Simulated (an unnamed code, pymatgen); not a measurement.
# Indexing a powder pattern

Radiation: neutrons of λ = 1.1545 Å. One phase. Its formula is Cr3SnP. Its calculated density is 6.91 g/cm³.

Simulated with pymatgen: kinematic powder neutron diffraction, constant wavelength, bound coherent scattering lengths of natural elements, Lorentz factor 1/(sin² θ cos θ), nuclear scattering alone; isotropic B of 0.58 Å² (Sn), 1 Å² (Cr) and 1.05 Å² (P). Listed are the 25 strongest lines between 2° and 115°.

| 2θ (°) | I |
| --- | --- |
| 15.847 | 5.3 |
| 22.483 | 50.2 |
| 27.627 | 53.1 |
| 32.007 | 100.0 |
| 35.906 | 3.4 |
| 39.469 | 32.2 |
| 45.896 | 94.3 |
| 48.856 | 1.9 |
| 51.687 | 18.7 |
| 54.412 | 39.9 |
| 57.047 | 39.7 |
| 62.100 | 25.9 |
| 66.926 | 21.3 |
| 71.584 | 14.8 |
| 73.864 | 21.6 |
| 76.119 | 65.2 |
| 80.567 | 7.9 |
| 84.958 | 52.4 |
| 89.319 | 20.0 |
| 91.497 | 19.6 |
| 98.056 | 11.6 |
| 102.483 | 19.0 |
| 106.987 | 10.4 |
| 109.278 | 23.1 |
| 111.602 | 42.5 |

Find the lattice, the cell and the symmetry.

Take 1/d² = (2 sin θ/λ)² for each line. The values are whole multiples N of one number, 0.057027 Å⁻², so the metric is cubic with N = h² + k² + l².

```
 2θ (°)  1/d² (Å⁻²)   N       hkl  a = d√N (Å)
 15.847     0.05703   1       100       4.1875
 22.483     0.11405   2       110       4.1876
 27.627     0.17108   3       111       4.1875
 32.007     0.22810   4       200       4.1876
 35.906     0.28513   5       210       4.1876
 39.469     0.34217   6       211       4.1875
 45.896     0.45621   8       220       4.1876
 48.856     0.51325   9  221, 300       4.1875
 51.687     0.57026  10       310       4.1876
 54.412     0.62729  11       311       4.1876
 57.047     0.68431  12       222       4.1876
 62.100     0.79838  14       321       4.1875
 66.926     0.91244  16       400       4.1875
 71.584     1.02649  18  411, 330       4.1875
 73.864     1.08350  19       331       4.1876
 76.119     1.14054  20       420       4.1876
 80.567     1.25459  22       332       4.1875
 84.958     1.36865  24       422       4.1875
 89.319     1.48269  26  431, 510       4.1876
 91.497     1.53972  27  511, 333       4.1876
 98.056     1.71081  30       521       4.1876
102.483     1.82486  32       440       4.1876
106.987     1.93891  34  530, 433       4.1876
109.278     1.99592  35       531       4.1876
111.602     2.05295  36  442, 600       4.1876
```

Cell: a = 4.1876 Å; volume 73.4 Å³.

In the true structure no condition holds for general hkl: the lattice is primitive. The space group sets no further condition on zones or rows. Absences alone leave P23, Pm-3, P432, P-43m and Pm-3m; intensities must choose among them.

Z = ρV/(1.6605 M) = 6.91 × 73.4/(1.6605 × 305.67) = 1.00, so Z = 1.

Structure used (Cr3SnP, Pm-3m (no. 221)):

| site | atom | x | y | z |
| --- | --- | --- | --- | --- |
| 1a | Sn | 0 | 0 | 0 |
| 3c | Cr | 1/2 | 1/2 | 0 |
| 1b | P | 1/2 | 1/2 | 1/2 |

The structure is made up (other elements in a known structure type) and was relaxed with DFT (PBEsol) in that symmetry; it need not be stable.

What the underlying runs cost (Cr3SnP), all on 4 threads of Arm Neoverse V1, shared host:

| program | run | level | atoms | k-mesh | cutoff | wall time |
| --- | --- | --- | --- | --- | --- | --- |
| pymatgen | neutron powder pattern | – | – | – | – | 1.6 s |
| unnamed code | cell relaxation | PBEsol, spin-polarised | 5 | 7×7×7 | 420 eV | 17 s |

[Logs are printed without paths, hosts, clocks, repeated set-up lines and the standing remarks that a program may print on its own settings, such as how far it seeks lower states.]

[A formula made up here can match a known compound.]
